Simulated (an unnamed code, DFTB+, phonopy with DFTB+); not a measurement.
## TlB2 (P6/mmm): a ladder of cost for phonons: relaxing the cell and atoms

unnamed code; DFT PBEsol, scalar-relativistic, plane waves, PAW.

The structure was built from a prototype and need not be the compound's stable phase.

The structure is hexagonal, space group P6/mmm (No. 191). Conventional cell: a = 3.111 Å, b = 3.111 Å, c = 4.758 Å, α = 90.00°, β = 90.00°, γ = 120.00°. Tl has 12 B at 2.98 Å and 6 Tl at 3.11 Å nearest. B has 3 B at 1.80 Å and 6 Tl at 2.98 Å nearest. Farther neighbours are not listed.

Step by step:

```csv
step,energy less that of the first step (eV),largest force component (eV/Å),pressure (GPa),volume (Å³)
1,0.0000,0.0000,0.01,39.88
2,0.0000,0.0000,-0.06,39.95
3,0.0000,0.0000,0.23,39.91
4,0.0000,0.0000,0.00,39.95
5*,-0.0001,0.0000,0.00,39.95
```

Relaxation steps marked * repeat the geometry before them on a plane-wave basis chosen anew for their cell, so energy and pressure can jump there. Relaxation step 3 was tried and not accepted.

The run keeps the 24 symmetry operations that it works with, so distortions that break them were not tested.

```csv
"conventional cell, symmetrised",before,after,change
a (Å),3.111,3.109,-0.1 %
b (Å),3.111,3.109,-0.1 %
c (Å),4.758,4.772,+0.3 %
volume (Å³/atom),13.29,13.32,+0.2 %
```

The relaxed structure:

```
Tl B
1.0
     3.10944    0.00000    0.00000
    -1.55472    2.69285    0.00000
     0.00000    0.00000    4.77160
Tl B
1 2
Cartesian
  0.0000 0.0000 0.0000
  0.0000 1.7952 2.3858
  1.5547 0.8976 2.3858
```

Numbers from this step:

| Quantity | Value |
| --- | --- |
| pressure | -0.002175 GPa |
| volume per atom | 13.32 Å³ |

Q: Write an input that reproduces this.

The system, level and task follow from the heading and the kind of results. Meshes, cutoffs and thresholds can't be read from the results; these are the ones that the run used.

Input file input.yaml:

```yaml
crystal:
  lattice:
    - [3.1113209819, 0.0, 0.0]
    - [-1.5556604909, 2.6944830096, 0.0]
    - [0.0, 0.0, 4.7575694889]
  atoms:
    - { symbol: Tl, position: [0.0, 0.0, 0.0] }
    - { symbol: B, position: [0.3333333333, 0.6666666667, 0.5] }
    - { symbol: B, position: [0.6666666667, 0.3333333333, 0.5] }
kpoints:
  mp_grid: { grid: [15, 15, 8] }
hamiltonian:
  xc: pbesol
scf:
  occupations: { method: gaussian, width: 0.1 }
output:
  forces: true
  stress: true
  eigenvalues: true
  write_density: true
  write_potential: true
  elf: true
  volumetric_format: npy
relax:
  adjacent_minimum: "off"
  f_tol: 0.005
  max_steps: 80
  cell: { stress_tol: 0.05 }
```

On the command line:

```
$ dft run input.yaml --threads 2 --pin off --max-ram 5120MiB --backend cpu --events-out ev --progress --plain --runs-dir out
```

The run (unnamed code, cell relaxation, PBEsol, TlB2, 3 atoms, k-mesh 15×15×8, cutoff 420 eV) took 7.6 s on 2 threads of Intel Xeon Platinum 8488C (Sapphire Rapids), shared host.

[Host names and launcher messages were left out of these logs when they were recorded.]

[Logs are printed without paths, hosts, clocks, repeated set-up lines and the standing remarks that a program may print on its own settings, such as how far it seeks lower states.]

[Hosts, paths, dates, database ids (printed as entryN), source tags and the programs' standing remarks are cut or masked in the printed files.]
